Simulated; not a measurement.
Records of electronic-structure calculations.

```xyz
6
Lattice="4.074 0.000 0.000 -2.037 3.528 0.000 0.000 0.000 27.518" Properties=species:S:1:pos:R:3 subject="1T-BiSeBr bilayer (like faces together) in a perpendicular field" method="plane-wave DFT, LDA, built-in PAW (and 4 further levels or steps)" program="unnamed code" settings_of_one_run="cutoff 420 eV, 12×12×1 k-mesh, smearing width 0.02585 eV, 2 layers, stack 1T-BiSeBr bilayer (like faces together), PAW set soft 2" cost="12 runs, 12 min in all on 4 threads of Arm Neoverse V2, shared host (the runs of this entry)" notes="The program’s warnings: xc potential rough in thin density. Semilocal functionals give gaps that are too small, and excitons are not included. The field series itself is without spin-orbit coupling." gap_without_field="0.941 eV" ionisation_energy_upper_face="6.04 eV" electron_affinity_upper_face="5.10 eV" step_between_the_vacuum_levels="-0.0212 eV" equivalent_conductor_thickness_atoms_held="10.6 Å" equivalent_conductor_thickness_atoms_relaxed="10.8 Å" largest_split_over_2k_that_stays_linear_in_k_at_0p3_v_a="0.588 eV Å"
Br    2.037    1.176    9.000
Bi    0.000    0.000   10.881
Se    0.000    2.352   12.440
Br    0.000    0.000   18.518
Bi    0.000    2.352   16.640
Se    2.037    1.176   15.082
```

[Logs are printed without paths, hosts, clocks, repeated set-up lines and the standing remarks that a program may print on its own settings, such as how far it seeks lower states.]

[Hosts, paths, dates, database ids (printed as entryN), source tags and the programs' standing remarks are cut or masked in the printed files.]

[Maps of the electrostatic potential energy from the program leave out the sawtooth potential of an applied field or a dipole correction, so their vacuum need not be flat; planar profiles and work functions include it.]
